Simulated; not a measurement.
# Squeezing and shearing antifluorite-type Na2S, size series (96 atoms)

How stiff is antifluorite-type Na2S, size series (96 atoms), and how do its levels respond to strain?

Main program and level: unnamed code; Kohn-Sham DFT, PBE, PAW (set soft_2), plane waves.

### 1. The starting structure

The cell holds 96 atoms: 32 S and 64 Na. Cell: a = 13.080 Å, b = 13.080 Å, c = 13.080 Å, α = 90.0°, β = 90.0°, γ = 90.0°. It derives from Na2S (fluorite-type), repeated 2×2×2. Antifluorite-type Na2S (a = 6.54 Å), 2 x 2 x 2 conventional cells; every coordinate displaced by a Gaussian of 0.03 Å.

Limits known from the start: The Brillouin zone is sampled at Γ only.

### 2. Single point at the start

The forces at the start show how far the geometry lies from a minimum of this functional.

File input.yaml:

```yaml
crystal:
  lattice:
    - [13.08, 0.0, 0.0]
    - [0.0, 13.08, 0.0]
    - [0.0, 0.0, 13.08]
  atoms:
    - { symbol: S, position: [0.00351, 0.00317, 0.99784] }
    - { symbol: Na, position: [0.12425, 0.12701, 0.12411] }
    - { symbol: Na, position: [0.37367, 0.3742, 0.37358] }
    - { symbol: S, position: [0.00116, 0.25339, 0.25009] }
    - { symbol: Na, position: [0.12636, 0.37021, 0.37661] }
    - { symbol: Na, position: [0.3769, 0.12525, 0.12534] }
    - { symbol: S, position: [0.25504, 0.99919, 0.25112] }
    - { symbol: Na, position: [0.3777, 0.12219, 0.37361] }
    - { symbol: Na, position: [0.12238, 0.37448, 0.12413] }
    - { symbol: S, position: [0.25219, 0.254, 0.00039] }
    - { symbol: Na, position: [0.37557, 0.37577, 0.1272] }
    - { symbol: Na, position: [0.12228, 0.12811, 0.37679] }
    - { symbol: S, position: [0.99884, 0.00173, 0.49681] }
    - { symbol: Na, position: [0.12418, 0.12691, 0.62381] }
    - { symbol: Na, position: [0.37613, 0.3764, 0.87256] }
    - { symbol: S, position: [0.99932, 0.25362, 0.74715] }
    - { symbol: Na, position: [0.12475, 0.37659, 0.87379] }
    - { symbol: Na, position: [0.37628, 0.12955, 0.62564] }
    - { symbol: S, position: [0.25024, 0.99854, 0.7496] }
    - { symbol: Na, position: [0.37606, 0.12019, 0.87434] }
    - { symbol: Na, position: [0.12438, 0.37326, 0.61941] }
    - { symbol: S, position: [0.25272, 0.25262, 0.49917] }
    - { symbol: Na, position: [0.37557, 0.37558, 0.62681] }
    - { symbol: Na, position: [0.12508, 0.12589, 0.87522] }
    - { symbol: S, position: [0.99813, 0.49801, 0.00021] }
    - { symbol: Na, position: [0.12137, 0.62591, 0.12649] }
    - { symbol: Na, position: [0.3756, 0.87467, 0.37346] }
    - { symbol: S, position: [0.99645, 0.75293, 0.25182] }
    - { symbol: Na, position: [0.1221, 0.8698, 0.3769] }
    - { symbol: Na, position: [0.37591, 0.62786, 0.12406] }
    - { symbol: S, position: [0.25034, 0.49893, 0.24753] }
    - { symbol: Na, position: [0.3725, 0.62375, 0.37681] }
    - { symbol: Na, position: [0.12329, 0.87443, 0.12221] }
    - { symbol: S, position: [0.25335, 0.7511, 0.00094] }
    - { symbol: Na, position: [0.37615, 0.8768, 0.12335] }
    - { symbol: Na, position: [0.12571, 0.62502, 0.37351] }
    - { symbol: S, position: [0.0025, 0.50012, 0.49944] }
    - { symbol: Na, position: [0.1226, 0.63175, 0.63108] }
    - { symbol: Na, position: [0.37488, 0.87718, 0.87451] }
    - { symbol: S, position: [0.00298, 0.75223, 0.753] }
    - { symbol: Na, position: [0.12434, 0.87355, 0.87331] }
    - { symbol: Na, position: [0.37259, 0.62203, 0.62663] }
    - { symbol: S, position: [0.25387, 0.49738, 0.74863] }
    - { symbol: Na, position: [0.37507, 0.6258, 0.87866] }
    - { symbol: Na, position: [0.12762, 0.87395, 0.62616] }
    - { symbol: S, position: [0.24764, 0.74989, 0.496] }
    - { symbol: Na, position: [0.37326, 0.87594, 0.6273] }
    - { symbol: Na, position: [0.12793, 0.62788, 0.87242] }
    - { symbol: S, position: [0.49748, 0.9959, 0.00317] }
    - { symbol: Na, position: [0.62395, 0.12494, 0.12805] }
    - { symbol: Na, position: [0.87402, 0.37515, 0.38028] }
    - { symbol: S, position: [0.50245, 0.24901, 0.25047] }
    - { symbol: Na, position: [0.62476, 0.3755, 0.37524] }
    - { symbol: Na, position: [0.87654, 0.12596, 0.1279] }
    - { symbol: S, position: [0.74839, 0.99997, 0.2543] }
    - { symbol: Na, position: [0.8764, 0.12543, 0.37818] }
    - { symbol: Na, position: [0.62692, 0.37351, 0.12354] }
    - { symbol: S, position: [0.75033, 0.24887, 0.00105] }
    - { symbol: Na, position: [0.87284, 0.37012, 0.12481] }
    - { symbol: Na, position: [0.62524, 0.12915, 0.37491] }
    - { symbol: S, position: [0.50246, 0.00132, 0.49906] }
    - { symbol: Na, position: [0.62637, 0.1247, 0.62609] }
    - { symbol: Na, position: [0.87161, 0.37721, 0.87363] }
    - { symbol: S, position: [0.49646, 0.25377, 0.75209] }
    - { symbol: Na, position: [0.62725, 0.37682, 0.87293] }
    - { symbol: Na, position: [0.87195, 0.12685, 0.62076] }
    - { symbol: S, position: [0.7515, 0.00148, 0.75445] }
    - { symbol: Na, position: [0.87684, 0.12743, 0.87775] }
    - { symbol: Na, position: [0.62525, 0.37442, 0.62853] }
    - { symbol: S, position: [0.75386, 0.25516, 0.49988] }
    - { symbol: Na, position: [0.8774, 0.37346, 0.62757] }
    - { symbol: Na, position: [0.6262, 0.13021, 0.87389] }
    - { symbol: S, position: [0.49904, 0.50411, 0.99889] }
    - { symbol: Na, position: [0.62522, 0.62465, 0.12386] }
    - { symbol: Na, position: [0.876, 0.87784, 0.37212] }
    - { symbol: S, position: [0.49979, 0.75233, 0.25104] }
    - { symbol: Na, position: [0.62404, 0.87566, 0.37936] }
    - { symbol: Na, position: [0.87562, 0.626, 0.12332] }
    [... 12 atom lines left out ...]
    - { symbol: S, position: [0.74745, 0.50103, 0.74939] }
    - { symbol: Na, position: [0.87625, 0.62975, 0.87487] }
    - { symbol: Na, position: [0.62452, 0.8754, 0.62135] }
    - { symbol: S, position: [0.75264, 0.74875, 0.49933] }
    - { symbol: Na, position: [0.87593, 0.87769, 0.6229] }
    - { symbol: Na, position: [0.62273, 0.62198, 0.8768] }
kpoints:
  mp_grid: { grid: [1, 1, 1] }
hamiltonian:
  xc: pbe
scf:
  occupations: { method: fixed }
output:
  forces: true
```

Command:

```bash
> dft run input.yaml --threads 4 --pin off --max-ram 8192MiB --backend cpu --events-out ev --progress --plain --runs-dir out
```

Numbers of over 12 decimals in the logs are rounded to 6 here.

Log:

```text
Engine: dft, aarch64-unknown-linux-gnu
Pseudopotentials: kind: paw
Pseudopotential: S, paw, valence charge 6, recommended cutoff 420 eV (normal), S.paw
Pseudopotential: Na, paw, valence charge 9, recommended cutoff 420 eV (normal), Na.paw
[... 5 lines on functional and potentials left out ...]
Crystal: 96 atoms, lattice volume = 2237.810 Å³
Basis set: ecut = 420 eV, 43723 PW (Γ), exchange–correlation on 180×180×180 points (8 copies of the dense FFT grid, shifted against one another)
Bands: 480, of which v1, the nominal top of the filled ones, is band 384 counted from 1 (383 counted from 0)
Symmetry: 1 space group operations
Space group: P1 (ITA 1), of the structure as read, at distance tolerance 1.3e-4 Å
k-points: 1
[... 5 lines on functional and potentials left out ...]
Initial density: superposition of atomic densities (neutral atoms: chi_scale 0, normalization atom), corrected by the library's trained network
Initial wavefunctions: pseudopotential atomic-orbital guess
Functional: x = pbe(κ = 0.804, μ = 0.219515), c = pbe(β = 0.066725)
SCF iter   1: F=—  HF=-124100.034279 eV  |F-HF|=—  |Δ(HF+E_count)|=         —  Δρ=6.90e-4  dr2=2.46e-2  ethr=1.77e-3  ⟨swp⟩=4.0  Hψ=1294  notcnv=0  defer=92
preconditioner: auto → Resta (q_TF=auto, 2.283 Å⁻¹)  ε∞=2.9  [insulator: Δε(μ)=2.436 eV  Ē_g=9.116 eV  n_scr=460 (ndim 8)  ℏωp=12.6 eV  f_vac=0.118  ε∞_Penn≈2.9]
SCF iter   2: F=—  HF=-124099.977544 eV  |F-HF|=—  |Δ(HF+E_count)|=   5.67e-2  Δρ=2.57e-4  dr2=2.86e-3  ethr=3.21e-6  ⟨swp⟩=3.0  Hψ=899  notcnv=0  defer=94
SCF iter   3: F=—  HF=-124099.977410 eV  |F-HF|=—  |Δ(HF+E_count)|=   1.34e-4  Δρ=1.02e-4  dr2=3.63e-4  ethr=3.73e-7  ⟨swp⟩=3.0  Hψ=774  notcnv=0  defer=94
SCF iter   4: F=—  HF=-124099.977589 eV  |F-HF|=—  |Δ(HF+E_count)|=   1.79e-4  Δρ=4.62e-5  dr2=9.54e-5  ethr=4.73e-8  ⟨swp⟩=2.0  Hψ=467  notcnv=0  defer=93
SCF iter   5: F=—  HF=-124099.978497 eV  |F-HF|=—  |Δ(HF+E_count)|=   9.08e-4  Δρ=1.00e-5  dr2=3.46e-6  ethr=1.24e-8  ⟨swp⟩=2.0  Hψ=516  notcnv=0  defer=92
SCF iter   6: F=—  HF=-124099.978507 eV  |F-HF|=—  |Δ(HF+E_count)|=   9.95e-6  Δρ=2.89e-6  dr2=3.08e-7  ethr=4.51e-10  ⟨swp⟩=3.0  Hψ=859  notcnv=0  defer=92
SCF iter   7: F=-124099.978508 eV  HF=-124099.978508 eV  |F-HF|=7.52e-8  |Δ(HF+E_count)|=   5.14e-7  Δρ=1.06e-6  dr2=4.14e-8  ethr=1.30e-11  ⟨swp⟩=4.0  Hψ=1286  notcnv=0
SCF 1 converged in 7 iterations: F = -124099.978508 eV  dr2 = 4.14e-8
  greatest PAW one-centre occupation: 0.999 electrons in one spin orbital (limit 2), on the Na atom at site 34 (counted from 0), in its partial waves of l = 0
SCF converged after 7 iterations
Free energy (F): -124099.978508 eV
Harris-Foulkes:  -124099.978508 eV  (|F-HF|=7.52e-8)
Internal energy: -124099.978508 eV  (E = F + TS)
E sigma→0 (E₀):  -124099.978508 eV
Fermi energy:    2.072065 eV
--- Per-component energies (eV) ---
  E_band       = -14167.674854
  E_kinetic    = 11189.149444
  E_local      = -90313.542993  (includes V_loc(G=0)·N_el)
  E_nonlocal   = 8278.561144
  E_hartree    = 32719.982526
  E_xc         = -5647.723125
  E_vxc        = -6062.567011  (∫ρ·V_xc dr)
  E_paw        = -36048.872766  (= ΣΔE_a)
  E_vpaw       = -2699.244576  (= ΣTr[D̂ρ^β])
  E_aug_tail   = -0.001769  (compensation charges beyond the density's cutoff)
  E_ewald      = -44277.530969
  E_smearing   = -0.000000  (= −TS)
  E_closure    = 0.000000  (closes the sum)
  Σ components = -124099.978508   (vs F -124099.978508, Δ=0.00e0)
--- Forces (eV/Å), atoms counted from 1 ---
  atom   1  S     -0.14134047    -0.12379613     0.12907998
  atom   2  Na     0.15044800    -0.02277926     0.07190967
  atom   3  Na     0.07814255     0.04763057     0.03257920
  atom   4  S     -0.09588755    -0.20539571     0.05109175
  atom   5  Na    -0.01652958     0.22541973    -0.10687346
  atom   6  Na    -0.08251677     0.02288172    -0.01008230
  atom   7  S     -0.33702136     0.07141216    -0.05779993
  atom   8  Na    -0.06259105     0.06049006     0.03767660
  atom   9  Na     0.09552249     0.07061834     0.00150351
  atom  10  S     -0.06106836    -0.20272010    -0.05777206
  atom  11  Na     0.01295394     0.02528802    -0.09633303
  atom  12  Na     0.17240574    -0.13348475    -0.11012810
  atom  13  S      0.09570228    -0.04923600     0.20890461
  atom  14  Na     0.02469805    -0.04894943     0.02481403
[...]
atom  95  Na    -0.02529632    -0.03120753     0.06983256
  atom  96  Na     0.05255103     0.13976417    -0.12249132
  max |Σ_I F_I| component: 2.54e-5 eV/Å
```

Run time: 16 s. Hardware: 4 threads of Arm Neoverse V2, shared host; peak memory 2.7 GiB; 64 s of CPU time.

The r.m.s. force at the start is 0.11 eV/Å.

### 3. Cell and atoms relaxed

Cell and atoms are freed together, to release stress as well as forces.

File input.yaml:

```yaml
crystal:
  lattice:
    - [13.08, 0.0, 0.0]
    - [0.0, 13.08, 0.0]
    - [0.0, 0.0, 13.08]
  atoms:
    [... the 96 atom lines of step 2 ...]
kpoints:
  mp_grid: { grid: [1, 1, 1] }
hamiltonian:
  xc: pbe
scf:
  occupations: { method: fixed }
output:
  forces: true
relax:
  f_tol: 0.05
  max_steps: 150
  cell: {}
```

Log:

```text
[...]
Crystal: 96 atoms, lattice volume = 2237.810 Å³
Basis set: ecut = 420 eV, 43723 PW (Γ), exchange–correlation on 180×180×180 points (8 copies of the dense FFT grid, shifted against one another)
Bands: 480, of which v1, the nominal top of the filled ones, is band 384 counted from 1 (383 counted from 0)
Symmetry: 1 space group operations
[...]
k-points: 1
[...]
SCF iter   1: F=—  HF=-124100.034279 eV  |F-HF|=—  |Δ(HF+E_count)|=         —  Δρ=6.90e-4  dr2=2.46e-2  ethr=1.77e-3  ⟨swp⟩=4.0  Hψ=1294  notcnv=0  defer=92
[...]
SCF iter   7: F=-124099.978508 eV  HF=-124099.978508 eV  |F-HF|=7.54e-8  |Δ(HF+E_count)|=   5.14e-7  Δρ=1.06e-6  dr2=4.14e-8  ethr=1.30e-11  ⟨swp⟩=4.0  Hψ=1286  notcnv=0
SCF 1 converged in 7 iterations: F = -124099.978508 eV  dr2 = 4.14e-8
[...]
relax step   1: F+E_penalty+E_count = -124099.97850772 eV  Δ(F+E_penalty+E_count) = +0.000e0 eV  max|allowed force component| = 3.370e-1 eV/Å  Δτ_max = 0.0000 Å  P = +0.438 GPa  Ω = 2237.810 Å³  (7 SCF iters, dr2 threshold 1.00e-7 eV, accepted)
[...]
relax step   2: F+E_penalty+E_count = -124100.37086230 eV  Δ(F+E_penalty+E_count) = -3.924e-1 eV  max|allowed force component| = 1.226e-1 eV/Å  Δτ_max = 0.1176 Å  P = +0.099 GPa  Ω = 2259.821 Å³  energy of the carried Pulay correction = -4.449e-4 eV  (6 SCF iters, dr2 threshold 7.10e-6 eV, accepted)
[...]
relax step   3: F+E_penalty+E_count = -124100.41527889 eV  Δ(F+E_penalty+E_count) = -4.442e-2 eV  max|allowed force component| = 3.646e-3 eV/Å  Δτ_max = 0.0414 Å  P = -0.001 GPa  Ω = 2267.271 Å³  energy of the carried Pulay correction = -5.946e-4 eV  (6 SCF iters, dr2 threshold 9.40e-7 eV, accepted)
[...]
relax step   4: F+E_penalty+E_count = -124100.41558729 eV  Δ(F+E_penalty+E_count) = -3.084e-4 eV  max|allowed force component| = 3.664e-3 eV/Å  Δτ_max = 0.0000 Å  P = -0.001 GPa  Ω = 2267.271 Å³  stress off target by 5.39e-3 GPa  SCF on the basis re-selected at this cell (its energy is not comparable with the rows above)  (8 SCF iters)
basis re-selected at this cell: Δ(F+E_penalty+E_count) = -3.084e-4 eV, ΔP = -0.000 GPa vs the last step (what re-selecting the basis moved, of the pressure what is left beyond the Pulay correction that the steps carried, after the strain that the cell walked since its last selection, [...]
SCF converged after 8 iterations
Free energy (F): -124100.415587 eV
[...]
Internal energy: -124100.415587 eV  (E = F + TS)
E sigma→0 (E₀):  -124100.415587 eV
Fermi energy:    1.964024 eV
[...]
--- Forces (eV/Å), atoms counted from 1 ---
  atom   1  S     -0.00097061     0.00034683    -0.00004749
  atom   2  Na    -0.00051892     0.00136594     0.00034716
  atom   3  Na     0.00196915     0.00163569    -0.00201697
  atom   4  S     -0.00030929     0.00135054     0.00055546
  atom   5  Na     0.00191527     0.00172486    -0.00051063
  atom   6  Na     0.00104571     0.00048634     0.00150519
  atom   7  S      0.00055696     0.00029382     0.00057306
  atom   8  Na     0.00071815     0.00156734     0.00143248
  atom   9  Na    -0.00013385     0.00016253     0.00059785
  atom  10  S     -0.00041669     0.00093849    -0.00143310
  atom  11  Na     0.00255092    -0.00128461     0.00143832
  atom  12  Na     0.00041412     0.00279104     0.00034144
  atom  13  S      0.00032338    -0.00049661     0.00104159
  atom  14  Na     0.00193292     0.00027986    -0.00028690
[...]
atom  95  Na     0.00107428     0.00019170     0.00094870
  atom  96  Na     0.00025687    -0.00082706     0.00119951
  max |Σ_I F_I| component: 2.68e-6 eV/Å
--- Stress (GPa, compression-positive) ---
       -0.001824      -0.004016       0.001703
       -0.004016      -0.000381      -0.000419
        0.001703      -0.000419       0.000073
  P = ⅓ Tr σ = -0.0007 GPa (-0.007 kbar)
--- Relaxed structure (3 steps of the walk, 3 accepted, 1 SCFs on fresh bases) ---
  F+E_penalty+E_count = -124100.41558729 eV   max|allowed force component| = 3.664e-3 eV/Å   (the final SCF, on the basis selected at the relaxed cell)
  cell:  # Å, volume = 2267.2715 Å³
    - [13.137512, 0.00136256, -0.000570741]
    - [0.00136256, 13.137034, 0.000141827]
    - [-0.000570741, 0.000141827, 13.136906]
  atoms:
    - { symbol: S, position: [0.000284796, 0.000519778, 1.000049] }
    - { symbol: Na, position: [0.125267, 0.125460, 0.125051] }
    - { symbol: Na, position: [0.375120, 0.375457, 0.375232] }
    - { symbol: S, position: [0.000227543, 0.250428, 0.250144] }
[...]
- { symbol: Na, position: [0.625297, 0.625756, 0.875131] }
```

Run time: 72 s. Hardware: 4 threads; peak memory 2.7 GiB; 4.7 min of CPU time.

The relaxation converged after 3 steps, with a largest force component of 0.0037 eV/Å.

(Continued in part 2 of 3.)

[Logs are printed without paths, hosts, clocks, repeated set-up lines and the standing remarks that a program may print on its own settings, such as how far it seeks lower states.]

[Hosts, paths, dates, database ids (printed as entryN), source tags and the programs' standing remarks are cut or masked in the printed files.]
